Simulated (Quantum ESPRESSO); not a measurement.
# 1T-ZrS2, 2 layers, AA stacking, stepped through the share of short-range exact exchange, part 2 of 3

Wanted: a table for 1T-ZrS2, 2 layers, AA stacking against the share of short-range exact exchange, and what can be fitted to it.

Quantum ESPRESSO 7.5; plane-wave DFT, PBE, SG15 norm-conserving pseudopotentials.

So far. Step 2 (Relaxing cell and ions of the reference):  The last row is no step: it is a fresh SCF in the final cell with a new plane-wave basis, +0 meV from the row before.

## 3. Ground state, 0

The self-consistent run of this member.

Level of this step: plane-wave DFT, PBE, SG15 norm-conserving pseudopotentials (Quantum ESPRESSO 7.5).

Input file m0.scf.in:

```
&control
  prefix = 'm0.scf'
  outdir = './out'
  pseudo_dir = './pseudo'
  calculation = 'scf'
  tprnfor = .true.
/
&system
  ibrav = 0
  nat = 6
  ntyp = 2
  ecutwfc = 60
  ecutrho = 240
  occupations = 'fixed'
  nbnd = 27
/
&electrons
  conv_thr = 1e-08
  mixing_beta = 0.6
  electron_maxstep = 120
/
ATOMIC_SPECIES
  S   32.0600  S_ONCV_PBE-1.2.upf
  Zr  91.2240  Zr_ONCV_PBE-1.2.upf
CELL_PARAMETERS angstrom
  3.64342814400000 0.00000000000000 0.00000000000000
  -1.82171407200000 3.15530133000000 0.00000000000000
  0.00000000000000 0.00000000000000 24.50160826000000
ATOMIC_POSITIONS crystal
  S   0.666666666700 0.333333333300 0.322808680200
  Zr  0.000000000000 0.000000000000 0.382400058200
  S   0.333333333300 0.666666666700 0.441873952800
  S   0.666666666700 0.333333333300 0.558126047200
  Zr  0.000000000000 0.000000000000 0.617599941800
  S   0.333333333300 0.666666666700 0.677191319800
K_POINTS automatic
  9 9 1 0 0 0
```

The run is started by

```bash
OMP_NUM_THREADS=1 mpirun -n 4 pw.x -nk 4 -in m0.scf.in > m0.scf.out
```

Output:

```text
[banner, memory and clock lines left out]
Program PWSCF v.7.5 starts
[citation notice left out]

[...]
Message from routine setup:
[...]
bravais-lattice index     =            0
     lattice parameter (alat)  =       6.8851  a.u.
     unit-cell volume          =    1900.8255 (a.u.)^3
     number of atoms/cell      =            6
     number of atomic types    =            2
     number of electrons       =        48.00
     number of Kohn-Sham states=           27
     kinetic-energy cutoff     =      60.0000  Ry
     charge density cutoff     =     240.0000  Ry
     scf convergence threshold =      1.0E-08
     mixing beta               =       0.6000
     number of iterations used =            8  plain     mixing
     Exchange-correlation= PBE
                           (   1   4   3   4   0   0   0)

[...]
PseudoPot. # 1 for S  read from file:
     ./pseudo/S_ONCV_PBE-1.2.upf
     Pseudo is Norm-conserving, Zval =  6.0
     Generated using ONCVPSP code by D. R. Hamann
     Using radial grid of  602 points,  4 beta functions with:
                l(1) =   0
                l(2) =   0
                l(3) =   1
                l(4) =   1

     PseudoPot. # 2 for Zr read from file:
     ./pseudo/Zr_ONCV_PBE-1.2.upf
     Pseudo is Norm-conserving, Zval = 12.0
     Generated using ONCVPSP code by D. R. Hamann
     Using radial grid of  602 points,  6 beta functions with:
                l(1) =   0
                l(2) =   0
                l(3) =   1
                l(4) =   1
                l(5) =   2
                l(6) =   2

     atomic species   valence    mass     pseudopotential
     S                 6.00    32.06000     S ( 1.00)
     Zr               12.00    91.22400     Zr( 1.00)

     12 Sym. Ops., with inversion, found

[...]
number of k points=    12
[...]
Dense  grid:   119017 G-vectors     FFT dimensions: (  36,  36, 240)

     Initial potential from superposition of free atoms

     starting charge      47.6533, renormalised to      48.0000

     negative rho (up, down):  2.479E-04 0.000E+00
     Starting wfcs are random

     per-process dynamical memory:    93.1 Mb

     Self-consistent Calculation

     iteration #  1     ecut=    60.00 Ry     beta= 0.60
     Davidson diagonalization with overlap
     ethr =  1.00E-02,  avg # of iterations = 11.5

     total energy              =    -271.90759975 Ry
     estimated scf accuracy    <       0.56137652 Ry

     iteration #  2     ecut=    60.00 Ry     beta= 0.60
[...]
total energy              =    -271.98985190 Ry
     estimated scf accuracy    <       1.21380662 Ry

     iteration #  3     ecut=    60.00 Ry     beta= 0.60
[...]
total energy              =    -272.22178313 Ry
     estimated scf accuracy    <       0.06080261 Ry

     iteration #  4     ecut=    60.00 Ry     beta= 0.60
[...]
total energy              =    -272.23289964 Ry
     estimated scf accuracy    <       0.10461776 Ry

     iteration #  5     ecut=    60.00 Ry     beta= 0.60
[...]
negative rho (up, down):  2.870E-06 0.000E+00

[...]
total energy              =    -272.24098260 Ry
     estimated scf accuracy    <       0.00794060 Ry

     iteration #  6     ecut=    60.00 Ry     beta= 0.60
[...]
negative rho (up, down):  2.566E-06 0.000E+00

[...]
total energy              =    -272.24335497 Ry
     estimated scf accuracy    <       0.00618787 Ry

[...]
iteration # 11     ecut=    60.00 Ry     beta= 0.60
[...]
total energy              =    -272.24364745 Ry
     estimated scf accuracy    <       0.00000080 Ry

     iteration # 12     ecut=    60.00 Ry     beta= 0.60
[...]
total energy              =    -272.24364763 Ry
     estimated scf accuracy    <       0.00000002 Ry

     iteration # 13     ecut=    60.00 Ry     beta= 0.60
[...]
total energy              =    -272.24364763 Ry
     estimated scf accuracy    <       0.00000007 Ry

     iteration # 14     ecut=    60.00 Ry     beta= 0.60
[...]
End of self-consistent calculation

          k = 0.0000 0.0000 0.0000 ( 15037 PWs)   bands (ev):

   -48.8039 -48.8039 -26.8780 -26.8775 -26.7173 -26.7173 -26.7173 -26.7173
   -12.5375 -12.3507 -11.3908 -11.1461  -4.1117  -3.4621  -2.5948  -2.5948
    -2.5665  -2.5665  -1.2544  -0.2577  -0.0118  -0.0118   0.0809   0.0809
     1.7272   1.7321   1.7507

          k = 0.0000 0.1283 0.0000 ( 15009 PWs)   bands (ev):

   -48.8015 -48.8015 -26.8707 -26.8703 -26.7508 -26.7508 -26.7244 -26.7244
   -12.4099 -12.2247 -11.3977 -11.1726  -3.9606  -3.3465  -2.8904  -2.7289
    -2.5267  -2.4881  -0.9043  -0.7987  -0.6526  -0.3484  -0.2362  -0.1188
     1.7907   1.8227   2.1363

[...]
highest occupied, lowest unoccupied level (ev):     0.0809    1.1285

!    total energy              =    -272.24364763 Ry
     estimated scf accuracy    <          3.7E-09 Ry

     The total energy is the sum of the following terms:
     one-electron contribution =   -1804.40463025 Ry
     hartree contribution      =     905.01884651 Ry
     xc contribution           =     -41.71607159 Ry
     ewald contribution        =     668.85820769 Ry

     convergence has been achieved in  14 iterations

     Forces acting on atoms (cartesian axes, Ry/au):

     atom    1 type  1   force =     0.00000000    0.00000000   -0.00433490
     atom    2 type  2   force =     0.00000000    0.00000000   -0.00308078
     atom    3 type  1   force =     0.00000000   -0.00000000    0.00006088
     atom    4 type  1   force =     0.00000000    0.00000000   -0.00006088
     atom    5 type  2   force =     0.00000000    0.00000000    0.00308078
     atom    6 type  1   force =     0.00000000   -0.00000000    0.00433490

     Total force =     0.007521     Total SCF correction =     0.000334

[...]
```

Run time: 41 s. Hardware: 4 MPI ranks of Arm Neoverse V1, shared host; peak memory 0.64 GiB; 2.7 min of CPU time.

Read from the output:

```
free energy                          : -3704.0635 eV
valence top, on the run's zero       : 0.08093 eV
conduction bottom, on the run's zero : 1.129 eV
gap by band count                    : 1.048 eV
```

## 4. Electrostatic potential, 0

plot_num = 11 writes the bare and Hartree potential, from which vacuum levels or, in a crystal, the mean potential are read.

Input file m0.pot.in:

```
&inputpp
  prefix = 'm0.scf'
  outdir = './out'
  filplot = 'm0.pot.dat'
  plot_num = 11
/
```

The run is started by

```bash
OMP_NUM_THREADS=1 mpirun -n 4 pp.x -in m0.pot.in > m0.pot.out
```

Output:

```text
[banner, memory and clock lines left out]
Program POST-PROC v.7.5 starts

          URL

     ./out/m0.scf.save/

     IMPORTANT: XC functional enforced from input :
     Exchange-correlation= PBE
                           (   1   4   3   4   0   0   0)
     Any further DFT definition will be discarded
     Please, verify this is what you really want

     Calling punch_plot, plot_num =  11
     Writing data to file  m0.pot.dat
     Message from routine chdens:
     namelist plot not found or invalid, exiting
```

The job ended after 0.81 s (4 MPI ranks; peak memory 0.09 GiB).

This step gave:

| Quantity | Value |
| --- | --- |
| potential in the middle of the vacuum, over the valence top | 6.385 eV |

The potential energy, planar mean oscillates, so the rows of the table below give means over windows of 1 Å about each position, cut where the curve ends. Its maxima inside the range that stand out by 2 % of the span (Å: eV): 8.6: -5.51, 10.2: -5.52, 12.3: 5.48, 14.3: -5.52, 15.9: -5.51. Its minima: 8.0: -16.4, 9.4: -20.5, 10.8: -16.6, 13.7: -16.6, 15.1: -20.5, 16.5: -16.4.

Electrostatic potential energy of an electron; zero at the highest filled level of the SCF mesh. Table of potential energy, planar mean by z; means over each step:

```tsv
z (Å)	potential energy, planar mean (eV)
0	6.39
1	6.39
2	6.39
3	6.39
4	6.38
5	6.38
6	6.25
7	3.13
8	-10.7
9	-13.3
10	-9.95
11	-9.15
12	4.59
13	-0.170
14	-10.3
15	-15.9
16	-8.93
17	-5.39
18	5.69
19	6.36
20	6.38
21	6.39
22	6.39
23	6.39
24	6.39
```

## 5. Ground state, 0.125

Level of this step: plane-wave DFT, screened hybrid with 0.125 exact exchange, SG15 norm-conserving pseudopotentials (Quantum ESPRESSO 7.5). input_dft overrides the functional of the files.

m1.scf.in is the input of step 3 with these lines changed:

```diff
@@ -1,3 +1,3 @@
 &control
-  prefix = 'm0.scf'
+  prefix = 'm1.scf'
   outdir = './out'
@@ -15,2 +15,8 @@
   nbnd = 27
+  input_dft = 'hse'
+  exx_fraction = 0.125
+  nqx1 = 3
+  nqx2 = 3
+  nqx3 = 1
+  ecutfock = 60
 /
```

The run is started by

```bash
OMP_NUM_THREADS=1 mpirun -n 4 pw.x -nk 4 -in m1.scf.in > m1.scf.out
```

Output:

```text
[banner, memory and clock lines left out]
Program PWSCF v.7.5 starts
[...]
Message from routine setup:
[...]
number of electrons       =        48.00
     number of Kohn-Sham states=           27
     kinetic-energy cutoff     =      60.0000  Ry
     charge density cutoff     =     240.0000  Ry
[...]
number of k points=    12
[...]
Dense  grid:   119017 G-vectors     FFT dimensions: (  36,  36, 240)
[...]
negative rho (up, down):  2.479E-04 0.000E+00
     Starting wfcs are random
[...]
estimated scf accuracy    <       0.56137652 Ry
[...]
estimated scf accuracy    <       1.21380662 Ry
[...]
estimated scf accuracy    <       0.06080261 Ry
[...]
estimated scf accuracy    <       0.10461776 Ry
[...]
negative rho (up, down):  2.870E-06 0.000E+00
[...]
estimated scf accuracy    <       0.00794060 Ry
[...]
negative rho (up, down):  2.566E-06 0.000E+00
[...]
estimated scf accuracy    <       0.00618787 Ry
[...]
negative rho (up, down):  3.632E-06 0.000E+00
[...]
estimated scf accuracy    <       0.00109625 Ry
[...]
negative rho (up, down):  5.654E-07 0.000E+00
[...]
estimated scf accuracy    <       0.00014107 Ry
[...]
negative rho (up, down):  3.730E-08 0.000E+00
[...]
estimated scf accuracy    <       0.00001090 Ry
[...]
negative rho (up, down):  1.231E-08 0.000E+00
[...]
estimated scf accuracy    <       0.00000330 Ry
[...]
estimated scf accuracy    <       0.00000080 Ry
[...]
estimated scf accuracy    <       0.00000002 Ry
[...]
estimated scf accuracy    <       0.00000007 Ry
[...]
highest occupied, lowest unoccupied level (ev):     0.0809    1.1285
!    total energy              =    -272.24364763 Ry
     estimated scf accuracy    <          3.7E-09 Ry
     convergence has been achieved in  14 iterations
[...]
estimated scf accuracy    <       0.00656938 Ry
[...]
estimated scf accuracy    <       0.00953671 Ry
[...]
estimated scf accuracy    <       0.00020920 Ry
[...]
estimated scf accuracy    <       0.00018487 Ry
[...]
estimated scf accuracy    <       0.00005983 Ry
[...]
estimated scf accuracy    <       0.00000290 Ry
[...]
estimated scf accuracy    <       0.00000054 Ry
[...]
estimated scf accuracy    <       0.00000006 Ry
[...]
highest occupied, lowest unoccupied level (ev):    -0.2314    1.2475
!    total energy              =    -272.23677335 Ry
     estimated scf accuracy    <          8.9E-09 Ry
     convergence has been achieved in   9 iterations
[...]
estimated scf accuracy    <       0.00003962 Ry
[...]
estimated scf accuracy    <       0.00005076 Ry
[...]
estimated scf accuracy    <       0.00000168 Ry
[...]
estimated scf accuracy    <       0.00000276 Ry
[...]
estimated scf accuracy    <       0.00000028 Ry
[...]
estimated scf accuracy    <       0.00000003 Ry
[...]
highest occupied, lowest unoccupied level (ev):    -0.2354    1.2476
!    total energy              =    -272.23708244 Ry
     estimated scf accuracy    <          3.4E-09 Ry
     convergence has been achieved in   7 iterations
[...]
estimated scf accuracy    <       0.00000084 Ry
[...]
estimated scf accuracy    <       0.00000130 Ry
[...]
estimated scf accuracy    <       0.00000011 Ry
[...]
estimated scf accuracy    <       0.00000003 Ry
[...]
highest occupied, lowest unoccupied level (ev):    -0.2356    1.2477
!    total energy              =    -272.23708872 Ry
     estimated scf accuracy    <          2.6E-09 Ry
     convergence has been achieved in   5 iterations
[...]
highest occupied, lowest unoccupied level (ev):    -0.2357    1.2476
!    total energy              =    -272.23708895 Ry
     estimated scf accuracy    <          3.7E-09 Ry
     convergence has been achieved in   1 iterations
[...]
!!   total energy              =    -272.23708895 Ry
[...]
Total force =     0.007884     Total SCF correction =     0.000105
[...]
```

Run time: 4.1 min. Hardware: 4 MPI ranks; peak memory 6.6 GiB; 16 min of CPU time.

Read from the output:

| Item | Value |
| --- | --- |
| free energy | -3703.9743 eV |
| valence top, on the run's zero | -0.2357 eV |
| conduction bottom, on the run's zero | 1.248 eV |
| gap by band count | 1.483 eV |

## 6. Self-consistent run, 0.25

Level of this step: plane-wave DFT, HSE06, SG15 norm-conserving pseudopotentials (Quantum ESPRESSO 7.5). input_dft overrides the functional of the files.

m2.scf.in is the input of step 5 with these lines changed:

```diff
@@ -1,3 +1,3 @@
 &control
-  prefix = 'm1.scf'
+  prefix = 'm2.scf'
   outdir = './out'
@@ -16,3 +16,3 @@
   input_dft = 'hse'
-  exx_fraction = 0.125
+  exx_fraction = 0.25
   nqx1 = 3
```

The run is started by

```bash
OMP_NUM_THREADS=1 mpirun -n 4 pw.x -nk 4 -in m2.scf.in > m2.scf.out
```

Output:

```text
[banner, memory and clock lines left out]
Program PWSCF v.7.5 starts
[...]
Message from routine setup:
[...]
number of electrons       =        48.00
     number of Kohn-Sham states=           27
     kinetic-energy cutoff     =      60.0000  Ry
     charge density cutoff     =     240.0000  Ry
[...]
number of k points=    12
[...]
Dense  grid:   119017 G-vectors     FFT dimensions: (  36,  36, 240)
[...]
negative rho (up, down):  2.479E-04 0.000E+00
     Starting wfcs are random
[...]
estimated scf accuracy    <       0.56137652 Ry
[...]
estimated scf accuracy    <       1.21380662 Ry
[...]
estimated scf accuracy    <       0.06080261 Ry
[...]
estimated scf accuracy    <       0.10461776 Ry
[...]
negative rho (up, down):  2.870E-06 0.000E+00
[...]
estimated scf accuracy    <       0.00794060 Ry
[...]
negative rho (up, down):  2.566E-06 0.000E+00
[...]
estimated scf accuracy    <       0.00618787 Ry
[...]
negative rho (up, down):  3.632E-06 0.000E+00
[...]
estimated scf accuracy    <       0.00109625 Ry
[...]
negative rho (up, down):  5.654E-07 0.000E+00
[...]
estimated scf accuracy    <       0.00014107 Ry
[...]
negative rho (up, down):  3.730E-08 0.000E+00
[...]
estimated scf accuracy    <       0.00001090 Ry
[...]
negative rho (up, down):  1.231E-08 0.000E+00
[...]
estimated scf accuracy    <       0.00000330 Ry
[...]
estimated scf accuracy    <       0.00000080 Ry
[...]
estimated scf accuracy    <       0.00000002 Ry
[...]
estimated scf accuracy    <       0.00000015 Ry
[...]
estimated scf accuracy    <       0.00000002 Ry
[...]
highest occupied, lowest unoccupied level (ev):    -0.5650    1.3825
!    total energy              =    -272.23731158 Ry
     estimated scf accuracy    <          1.0E-09 Ry
     convergence has been achieved in   5 iterations
[...]
estimated scf accuracy    <       0.00000004 Ry
[...]
estimated scf accuracy    <       0.00000002 Ry
[...]
highest occupied, lowest unoccupied level (ev):    -0.5649    1.3825
!    total energy              =    -272.23731246 Ry
     estimated scf accuracy    <          7.3E-10 Ry
     convergence has been achieved in   3 iterations
[...]
highest occupied, lowest unoccupied level (ev):    -0.5651    1.3824
!    total energy              =    -272.23731257 Ry
     estimated scf accuracy    <          5.3E-09 Ry
     convergence has been achieved in   1 iterations
[...]
estimated scf accuracy    <       0.00000003 Ry
[...]
estimated scf accuracy    <       0.00000017 Ry
[...]
highest occupied, lowest unoccupied level (ev):    -0.5649    1.3825
!    total energy              =    -272.23731258 Ry
     estimated scf accuracy    <          1.0E-09 Ry
     convergence has been achieved in   3 iterations
[...]
!!   total energy              =    -272.23731259 Ry
[...]
Total force =     0.014926     Total SCF correction =     0.000081
[...]
```

Elapsed: 6.8 min, on 4 MPI ranks; peak memory 6.6 GiB.

This step gave:

```
free energy                          : -3703.9773 eV
valence top, on the run's zero       : -0.5649 eV
conduction bottom, on the run's zero : 1.383 eV
gap by band count                    : 1.947 eV
```

(Continued in part 3 of 3.)

[Logs are printed without paths, hosts, clocks, repeated set-up lines and the standing remarks that a program may print on its own settings, such as how far it seeks lower states.]

[Hosts, paths, dates, database ids (printed as entryN), source tags and the programs' standing remarks are cut or masked in the printed files.]

[Maps of the electrostatic potential energy from the unnamed code leave out the sawtooth potential of an applied field or a dipole correction, so their vacuum need not be flat; planar profiles and work functions include it.]
